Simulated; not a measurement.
# SnSe2 (model cell, started as fluorite): phonon inputs changed, part 2 of 2

Which inputs matter for the phonons of SnSe2 (model cell, started as fluorite), and which break the run?

DFT PBEsol, scalar-relativistic, plane waves, PAW.

So far, highest frequency on the path or at a solved wavevector (cm⁻¹): step 3 (the dispersion) 105.

The structure was built from a prototype and need not be the compound's stable phase.

## Step 4: Test: SCF threshold 1e-05 eV

The change under test: SCF threshold 1e-05 eV. Left out, the threshold of a response run is 1e-10 eV or tighter, since second derivatives need a tighter ground state than energies do; the typed value is looser. Against the base run the input also has a 2×2×2 q mesh and a cap on SCF iterations.

The input, input.yaml:

```yaml
crystal:
  lattice:
    - [0.0, 3.377823094, 3.377823094]
    - [3.377823094, 0.0, 3.377823094]
    - [3.377823094, 3.377823094, 0.0]
  atoms:
    - { symbol: Sn, position: [0.0, 0.0, 0.0] }
    - { symbol: Se, position: [0.25, 0.25, 0.25] }
    - { symbol: Se, position: [0.75, 0.75, 0.75] }
kpoints:
  mp_grid: { grid: [12, 12, 12] }
hamiltonian:
  xc: pbesol
scf:
  occupations: { method: methfessel_paxton, width: 0.2 }
  max_iter: 80
  convergence: { dr2_threshold: 1.0e-05 }
output:
  eigenvalues: true
phonons:
  method: dfpt
  qmesh: [2, 2, 2]
  temperatures: { t_max: 1000, t_step: 50 }
  qpath:
    path:
      - [[0.0, 0.0, 0.0], [0.5, 0.0, 0.5], [0.625, 0.25, 0.625]]
      - [[0.375, 0.375, 0.75], [0.0, 0.0, 0.0], [0.5, 0.5, 0.5], [0.5, 0.25, 0.75], [0.5, 0.0, 0.5]]
    npoints: 10
```

Started as:

```
$ dft run input.yaml --threads 4 --pin off --max-ram 7168MiB --backend cpu --events-out ev --progress --plain --runs-dir out
```

Numbers of over 12 decimals in the logs are rounded to 6 here.

Output:

```text
[...]
Crystal: 3 atoms, lattice volume = 77.080 Å³
Basis set: ecut = 420 eV, 1459 PW (Γ), exchange–correlation on 64×64×64 points (8 copies of the dense FFT grid, shifted against one another)
Bands: 28, of which v1, the nominal top of the filled ones, is band 23 counted from 1 (22 counted from 0)
Symmetry: 48 space group operations
k-points: 72 of 1728
[...]
SCF iter   1: F=—  HF=-16797.963572 eV  |F-HF|=—  |Δ(HF+E_count)|=         —  Δρ=2.97e-3  dr2=7.02e-3  ethr=1.77e-3  ⟨swp⟩=5.6  Hψ=8161  notcnv=0
[...]
SCF iter   5: F=-16797.960646 eV  HF=-16797.960649 eV  |F-HF|=3.32e-6  |Δ(HF+E_count)|=   8.54e-6  S|Δr|=    0.00e0  Δρ=5.46e-5  dr2=3.67e-6  ethr=2.17e-8  ⟨swp⟩=11.4  Hψ=18169  notcnv=0
SCF 1 converged in 5 iterations: F = -16797.960646 eV  dr2 = 3.67e-6
[...]
SCF iter   2: F=-16797.960648 eV  HF=-16797.960648 eV  |F-HF|=3.95e-7  |Δ(HF+E_count)|=   9.83e-7  S|Δr|=    0.00e0  Δρ=1.71e-5  dr2=1.51e-7  ethr=8.01e-9  ⟨swp⟩=5.2  Hψ=6879  notcnv=0
SCF 2 converged in 2 iterations: F = -16797.960648 eV  dr2 = 1.51e-7
[...]
SCF converged after 5 iterations
[...]
Free energy (F): -16797.960646 eV
[...]
Internal energy: -16797.958797 eV  (E = F + TS)
E sigma→0 (E₀):  -16797.960184 eV
Entropy (-TS):   -0.001849 eV (-0.616 meV/atom)
Fermi energy:    8.634291 eV
[...]
--- Band table (eV; the first three rows and the last of 72) ---
  k-point 0: bands = [... 19 lower, 5.6832, 5.6832, 7.1167, 7.1167, 7.1167, 10.5744, 10.5744, 10.5744, ... 1 higher]
  k-point 1: bands = [... 19 lower, 5.6473, 5.6473, 7.0881, 7.0881, 7.6361, 10.6063, 10.6532, 10.6532, ... 1 higher]
  k-point 2: bands = [... 19 lower, 5.5610, 5.5610, 6.9937, 6.9937, 8.4875, 10.8591, 10.9085, 10.9085, ... 1 higher]
  k-point 71: bands = [... 19 lower, 5.7251, 5.7251, 8.3950, 9.0721, 9.1197, 11.9469, 13.2433, 13.2433, ... 1 higher]
[...]
ASR residual: 4.577e-2 → 0.000e0 eV/Å²; symmetrization residual: 7.871e-8 eV/Å²
  ASR residual per site (eV/Å²): 4.58e-2 2.94e-2 2.94e-2
  Γ frequencies (cm⁻¹): 0.00 0.00 0.00 90.42 90.42 90.42 91.04 91.04 91.04
--- Phonons (arbitrary-q DFPT): 3 irreducible q on the 2×2×2 mesh ---
[...]
interpolated dispersion: 62 rows × 9 modes
[...]
```

The job ended after 2.6 min (4 threads of Arm Neoverse V1, shared host; peak memory 2.5 GiB).

This step gave:

* sum-rule residual before enforcement: 0.04577 eV/Å²
* lowest frequency on the path: -160.2 cm⁻¹
* highest frequency on the path or at a solved wavevector: 103.3 cm⁻¹
* lowest optical zone-centre mode: 90.42 cm⁻¹
* lowest mode on the q mesh (acoustic modes at Γ apart): -160.2 cm⁻¹

Frequencies (cm⁻¹) solved at each irreducible wavevector; negative means imaginary. Frequencies by wavevector, by row:

| q in reciprocal lattice units | star | mode 1 | mode 2 | mode 3 | mode 4 | mode 5 | mode 6 | mode 7 | mode 8 | mode 9 |
| --- | --- | --- | --- | --- | --- | --- | --- | --- | --- | --- |
| 0 0 0 | 1 | 0 | 0 | 0 | 90.4 | 90.4 | 90.4 | 91 | 91 | 91 |
| 0 0 -0.5 | 4 | -84.4 | -56.5 | -56.5 | -42.8 | 62 | 62 | 87.5 | 87.5 | 89 |
| 0 -0.5 -0.5 | 3 | -160.2 | -44.7 | -44.7 | -37.4 | -37.4 | 74.2 | 79.2 | 96.8 | 96.8 |

Patterns of degenerate modes are one choice out of their space. Modes at Γ, with each element's share of the kinetic energy:

```csv
mode,frequency (cm⁻¹),symmetry,Sn %,Se %
1,0.0,acoustic,43,57
2,0.0,acoustic,43,57
3,0.0,acoustic,43,57
4,90.4,T1u,57,43
5,90.4,T1u,57,43
6,90.4,T1u,57,43
7,91.0,T2g,0,100
8,91.0,T2g,0,100
9,91.0,T2g,0,100
```

With SCF threshold 1e-05 eV the modes at Γ move by less than 0.1 cm⁻¹.

## Step 5: Test: a typed displacement of 0.03 Å

The change under test: a typed displacement of 0.03 Å. A short step drowns in force noise and a long one picks up anharmonic terms. Against the base run the input also has finite displacements, to which this key belongs, in place of linear response, in a 2×2×2 supercell.

Edit input.yaml of step 4 so:

```diff
@@ -15,4 +15,2 @@
   occupations: { method: methfessel_paxton, width: 0.2 }
-  max_iter: 80
-  convergence: { dr2_threshold: 1.0e-05 }
 output:
@@ -20,4 +18,4 @@
 phonons:
-  method: dfpt
-  qmesh: [2, 2, 2]
+  method: fd
+  supercell: [2, 2, 2]
   temperatures: { t_max: 1000, t_step: 50 }
@@ -28 +26,2 @@
     npoints: 10
+  amplitude: 0.03
```

Output:

```text
Warning: phonons: the dynamical matrix that this run interpolates holds no multipole term above the dipole-dipole one, and a site of this crystal is no centre of inversion, so its interpolated transverse optical and acoustic branches and sound speeds can stay off near Gamma, and the density of states and the thermodynamics with them. What a run solves at a wave vector of phonons.qpoints, Gamma apart, where the deck admits one, is free of this, and under fd what a larger phonons.supercell samples
Engine: dft, aarch64-unknown-linux-gnu
Pseudopotentials: kind: paw
Pseudopotential: Sn, paw, valence charge 14, recommended cutoff 420 eV (normal), Sn.paw
Pseudopotential: Se, paw, valence charge 16, recommended cutoff 420 eV (normal), Se.paw
Functional definition: PBEsol
  exchange = pbesol_x
  correlation = pbesol_c
Crystal: 24 atoms, lattice volume = 616.639 Å³
Basis set: ecut = 420 eV, 12039 PW (Γ), exchange–correlation on 128×128×128 points (8 copies of the dense FFT grid, shifted against one another)
Bands: 212, of which v1, the nominal top of the filled ones, is band 184 counted from 1 (183 counted from 0)
Symmetry: 384 space group operations
k-points: 16 of 216
Non-local potential: Sn, projectors of the file, l = 0: 2, l = 1: 2, l = 2: 2, l = 3: 2
Non-local potential: Se, projectors of the file, l = 0: 2, l = 1: 2, l = 2: 3, l = 3: 1
PAW form: soft (Blöchl's): semilocal exchange-correlation on the pseudo side does not see the compensation charge
PAW frozen core: Sn, regenerated for the run's functional, and the local potential with it (the file was generated under x = pbe(κ = 0.804, μ = 0.219515), c = pbe(β = 0.066725))
PAW frozen core: Se, regenerated for the run's functional, and the local potential with it (the file was generated under x = pbe(κ = 0.804, μ = 0.219515), c = pbe(β = 0.066725))
PAW one-centre angular grid: Sn, 590 points (default); XC on 64 Gauss nodes
PAW one-centre angular grid: Se, 590 points (default); XC on 64 Gauss nodes
Initial density: handed on by an earlier stage of this run
Initial wavefunctions: those handed on with the density
Functional: x = pbesol(κ = 0.804, μ = 0.123457), c = pbesol(β = 0.046)
SCF iter   1: F=—  HF=-134383.685185 eV  |F-HF|=—  |Δ(HF+E_count)|=         —  Δρ=1.48e-7  dr2=2.60e-10  ethr=2.72e-12  ⟨swp⟩=3.2  Hψ=8767  notcnv=0
preconditioner: auto → LDOS  [metal: Δε(μ)=0.019 eV  Ē_g=14.361 eV  σ=0.200 eV  W_gap=0.08  n_scr=168 (ndim 8)  ℏωp=21.6 eV  f_vac=0.084  D(μ)=26.85/eV (n_scr^D=258)  β→1.0]
SCF iter   2: F=-134383.685185 eV  HF=-134383.685185 eV  |F-HF|=1.16e-10  |Δ(HF+E_count)|=  1.46e-10  S|Δr|=    0.00e0  Δρ=7.84e-8  dr2=5.71e-11  ethr=1.00e-12  ⟨swp⟩=3.9  Hψ=9958  notcnv=0
SCF 1 converged in 2 iterations: F = -134383.685185 eV  dr2 = 5.71e-11
[...]
Bands: 28, of which v1, the nominal top of the filled ones, is band 23 counted from 1 (22 counted from 0)
Symmetry: 48 space group operations
k-points: 72 of 1728
[...]
eigensolver tolerance schedule: the retry pair's looser diagonalisation over-reported the residual by 437993.75 of it (diagonalisation noise at an unbounded share of the residual, at the tolerance the schedule requests for it); recorded, not acted on — ethr = c·dr2/N_el stays at c = 1.0e-1
[...]
SCF 2 converged in 2 iterations: F = -16797.960648 eV  dr2 = 1.60e-11
[...]
phonons: the bands overlap, so this run is a metal and interpolates without the dipole-dipole term. If the crystal is really an insulator or semiconductor, its LO-TO splitting is missing
Symmetry: 8 space group operations
k-points: 30 of 216 (time reversal used)
[...]
SCF 3 converged in 10 iterations: F = -134383.684264 eV  dr2 = 7.91e-12
[...]
Symmetry: 4 space group operations
k-points: 46 of 216 (time reversal used)
[...]
```

Wall time 4.7 min (4 threads); peak memory 5.9 GiB.

The run was cut off at its time limit.

The program's message: “Warning: rende”

## Step 6: Test: Fermi-Dirac smearing 0.25 eV

The change under test: Fermi-Dirac smearing 0.25 eV. Smearing changes how the states near the Fermi level or the gap screen a displacement. Against the base run the input also has a 2×2×2 q mesh.

Edit input.yaml of step 5 so:

```diff
@@ -14,3 +14,3 @@
 scf:
-  occupations: { method: methfessel_paxton, width: 0.2 }
+  occupations: { method: fermi_dirac, width: 0.25 }
 output:
@@ -18,4 +18,4 @@
 phonons:
-  method: fd
-  supercell: [2, 2, 2]
+  method: dfpt
+  qmesh: [2, 2, 2]
   temperatures: { t_max: 1000, t_step: 50 }
@@ -26,2 +26 @@
     npoints: 10
-  amplitude: 0.03
```

Output:

```text
[...]
band count auto-derived: 30 (N_el = 46.0; filled up to band 23; 28 by the electrons, moments and atoms)
[...]
Crystal: 3 atoms, lattice volume = 77.080 Å³
Basis set: ecut = 420 eV, 1459 PW (Γ), exchange–correlation on 64×64×64 points (8 copies of the dense FFT grid, shifted against one another)
Bands: 30, of which v1, the nominal top of the filled ones, is band 23 counted from 1 (22 counted from 0)
Symmetry: 48 space group operations
k-points: 72 of 1728
[...]
SCF iter   1: F=—  HF=-16798.261144 eV  |F-HF|=—  |Δ(HF+E_count)|=         —  Δρ=2.92e-3  dr2=5.33e-3  ethr=1.77e-3  ⟨swp⟩=6.4  Hψ=9008  notcnv=0
[...]
SCF iter   9: F=-16798.258852 eV  HF=-16798.258852 eV  |F-HF|=7.28e-12  |Δ(HF+E_count)|=  5.82e-11  Δρ=4.04e-8  dr2=8.27e-13  ethr=1.00e-12  ⟨swp⟩=4.7  Hψ=10462  notcnv=0
SCF 1 converged in 9 iterations: F = -16798.258852 eV  dr2 = 8.27e-13
[...]
SCF iter   4: F=-16798.258852 eV  HF=-16798.258852 eV  |F-HF|=3.64e-12  |Δ(HF+E_count)|=  7.28e-12  Δρ=1.22e-7  dr2=4.46e-12  ethr=1.00e-12  ⟨swp⟩=3.5  Hψ=5741  notcnv=0
SCF 2 converged in 4 iterations: F = -16798.258852 eV  dr2 = 4.46e-12
[...]
SCF converged after 9 iterations
Free energy (F): -16798.258852 eV
[...]
Internal energy: -16797.726978 eV  (E = F + TS)
E sigma→0 (E₀):  -16797.992915 eV
Entropy (-TS):   -0.531874 eV (-177.291 meV/atom)
Fermi energy:    8.652328 eV
[...]
--- Band table (eV; the first three rows and the last of 72) ---
  k-point 0: bands = [... 19 lower, 5.6897, 5.6897, 7.1228, 7.1228, 7.1228, 10.5788, 10.5788, 10.5788, ... 3 higher]
  k-point 1: bands = [... 19 lower, 5.6538, 5.6538, 7.0944, 7.0944, 7.6428, 10.6105, 10.6575, 10.6575, ... 3 higher]
  k-point 2: bands = [... 19 lower, 5.5672, 5.5672, 7.0002, 7.0002, 8.4948, 10.8632, 10.9127, 10.9127, ... 3 higher]
  k-point 71: bands = [... 19 lower, 5.7313, 5.7313, 8.4014, 9.0806, 9.1282, 11.9492, 13.2490, 13.2490, ... 3 higher]
[...]
ASR residual: 1.123e-4 → 0.000e0 eV/Å²; symmetrization residual: 1.407e-5 eV/Å²
  ASR residual per site (eV/Å²): 1.12e-4 6.97e-5 6.97e-5
  Γ frequencies (cm⁻¹): 0.00 0.00 0.00 92.62 92.62 92.62 105.49 105.49 105.49
--- Phonons (arbitrary-q DFPT): 3 irreducible q on the 2×2×2 mesh ---
[...]
interpolated dispersion: 62 rows × 9 modes
[...]
```

Elapsed: 2.3 min, on 4 threads; peak memory 2.6 GiB; 9 min of CPU time.

This step gave:

```yaml
sum_rule_residual_before_enforcement: 1.12e-4 eV/Å²
lowest_frequency_on_the_path: -117.9 cm⁻¹
highest_frequency_on_the_path_or_at_a_solved_wavevector: 113.1 cm⁻¹
highest_optical_mode_at_the_zone_centre_no_lo_to_term: 105.5 cm⁻¹
lowest_optical_zone_centre_mode: 92.62 cm⁻¹
lowest_mode_on_the_q_mesh_acoustic_modes_at_gamma_apart: -117.9 cm⁻¹
```

Frequencies (cm⁻¹) solved at each irreducible wavevector; negative means imaginary. Frequencies by wavevector, by row:

```csv
q in reciprocal lattice units,star,mode 1,mode 2,mode 3,mode 4,mode 5,mode 6,mode 7,mode 8,mode 9
0 0 0,1,0,0,0,92.6,92.6,92.6,105.5,105.5,105.5
0 0 -0.5,4,-34.8,-34.8,-28.7,14,81,81,90.8,90.8,93.3
0 -0.5 -0.5,3,-117.9,-19,-19,16.3,16.3,84.9,97.2,107.8,107.8
```

Patterns of degenerate modes are one choice out of their space. The modes at Γ (shares of kinetic energy by element, %):

| mode | frequency (cm⁻¹) | symmetry | Sn % | Se % |
| --- | --- | --- | --- | --- |
| 1 | 0.0 | acoustic | 43 | 57 |
| 2 | 0.0 | acoustic | 43 | 57 |
| 3 | 0.0 | acoustic | 43 | 57 |
| 4 | 92.6 | T1u | 57 | 43 |
| 5 | 92.6 | T1u | 57 | 43 |
| 6 | 92.6 | T1u | 57 | 43 |
| 7 | 105.5 | T2g | 0 | 100 |
| 8 | 105.5 | T2g | 0 | 100 |
| 9 | 105.5 | T2g | 0 | 100 |

Displacements in mode 4 (92.6 cm⁻¹), the largest set to 1:
```
Sn1  0.00 -0.42  1.00
Se2  0.00  0.32 -0.75
Se3  0.00  0.32 -0.75
```

Displacements in mode 7 (105.5 cm⁻¹), the largest set to 1:
```
Sn1  0.00  0.00  0.00
Se2  0.10 -0.07 -1.00
Se3 -0.10  0.07  1.00
```

With Fermi-Dirac smearing 0.25 eV the modes at Γ move by up to 14.4 cm⁻¹.

## Step 7: Results

| Item | Value |
| --- | --- |
| highest optical mode at the zone centre (no LO-TO term), base | 91.0 cm⁻¹ |
| lowest optical zone-centre mode, base | 90.4 cm⁻¹ |
| highest optical mode at the zone centre (no LO-TO term), SCF threshold 1e-05 eV | 91.0 cm⁻¹ |
| lowest optical zone-centre mode, SCF threshold 1e-05 eV | 90.4 cm⁻¹ |
| highest optical mode at the zone centre (no LO-TO term), Fermi-Dirac smearing 0.25 eV | 105 cm⁻¹ |
| lowest optical zone-centre mode, Fermi-Dirac smearing 0.25 eV | 92.6 cm⁻¹ |

What this shows: Of the tests that ran, the largest move (14.4 cm⁻¹) comes with Fermi-Dirac smearing 0.25 eV. With SCF threshold 1e-05 eV the modes at Γ move by less than 0.1 cm⁻¹. With a typed displacement of 0.03 Å the run was stopped at its time limit after 284 s, which says nothing on the setting. With Fermi-Dirac smearing 0.25 eV the modes at Γ move by up to 14.4 cm⁻¹. The base run itself has imaginary modes: it ran to its end, but the structure is not a minimum. With no gap, or one that is small against the smearing, the frequencies hang on the k mesh and the smearing, most of all near Kohn anomalies. Spin-orbit coupling is left out, which can matter for the heavy elements here. A phonon run warned that its eigensolver left some bands unconverged in a pass. The starting cell was built on a prototype and not taken from a measurement, so the phase need not exist. These are harmonic frequencies at zero temperature: anharmonic shifts, linewidths and thermal expansion are left out.

[Logs are printed without paths, hosts, clocks, repeated set-up lines and the standing remarks that a program may print on its own settings, such as how far it seeks lower states.]

[Hosts, paths, dates, database ids (printed as entryN), source tags and the programs' standing remarks are cut or masked in the printed files.]
